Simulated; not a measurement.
# Calculated records

```
! title: 4-layer 2H-VS2 (2H stacking) in a perpendicular field
! method: plane-wave DFT, PBE-D3(BJ), built-in PAW (and 1 further level or step)
! program: unnamed code
! settings of one run: cutoff 420 eV, 18×18×1 k-mesh, smearing width 0.02585 eV, collinear spin, 4 layers, stack 4-layer 2H-VS2 (2H stacking), PAW set soft 2, starting moments -0.02 0.67 -0.03 -0.02 0.62 -0.03 -0.03 0.62 -0.02 -0.03 0.67 -0.02 μB
! cost: 9 runs, 29 min in all on 4 threads of Arm Neoverse V1, shared host (the runs of this entry)
! notes: The run is spin-polarised, with a total moment of 3.30 μB a cell (absolute 3.90). The program’s warnings: xc potential rough in thin density.
! gap without field: none
! work function, upper face: 5.98 eV
! equivalent conductor thickness, atoms held: 22.5 Å
CELL_PARAMETERS angstrom
3.13557 0.00000 0.00000
-1.56778 2.71548 0.00000
0.00000 0.00000 38.45466
ATOMIC_POSITIONS crystal
S 0.33333 0.66667 0.23404
V 0.00000 0.00000 0.27305
S 0.33333 0.66667 0.31147
S 0.00000 0.00000 0.38588
V 0.33333 0.66667 0.42446
S 0.00000 0.00000 0.46297
S 0.33333 0.66667 0.53703
V 0.00000 0.00000 0.57554
S 0.33333 0.66667 0.61412
S 0.00000 0.00000 0.68853
V 0.33333 0.66667 0.72695
S 0.00000 0.00000 0.76596
```

[Logs are printed without paths, hosts, clocks, repeated set-up lines and the standing remarks that a program may print on its own settings, such as how far it seeks lower states.]

[Hosts, paths, dates, database ids (printed as entryN), source tags and the programs' standing remarks are cut or masked in the printed files.]

[Maps of the electrostatic potential energy from the program leave out the sawtooth potential of an applied field or a dipole correction, so their vacuum need not be flat; planar profiles and work functions include it.]
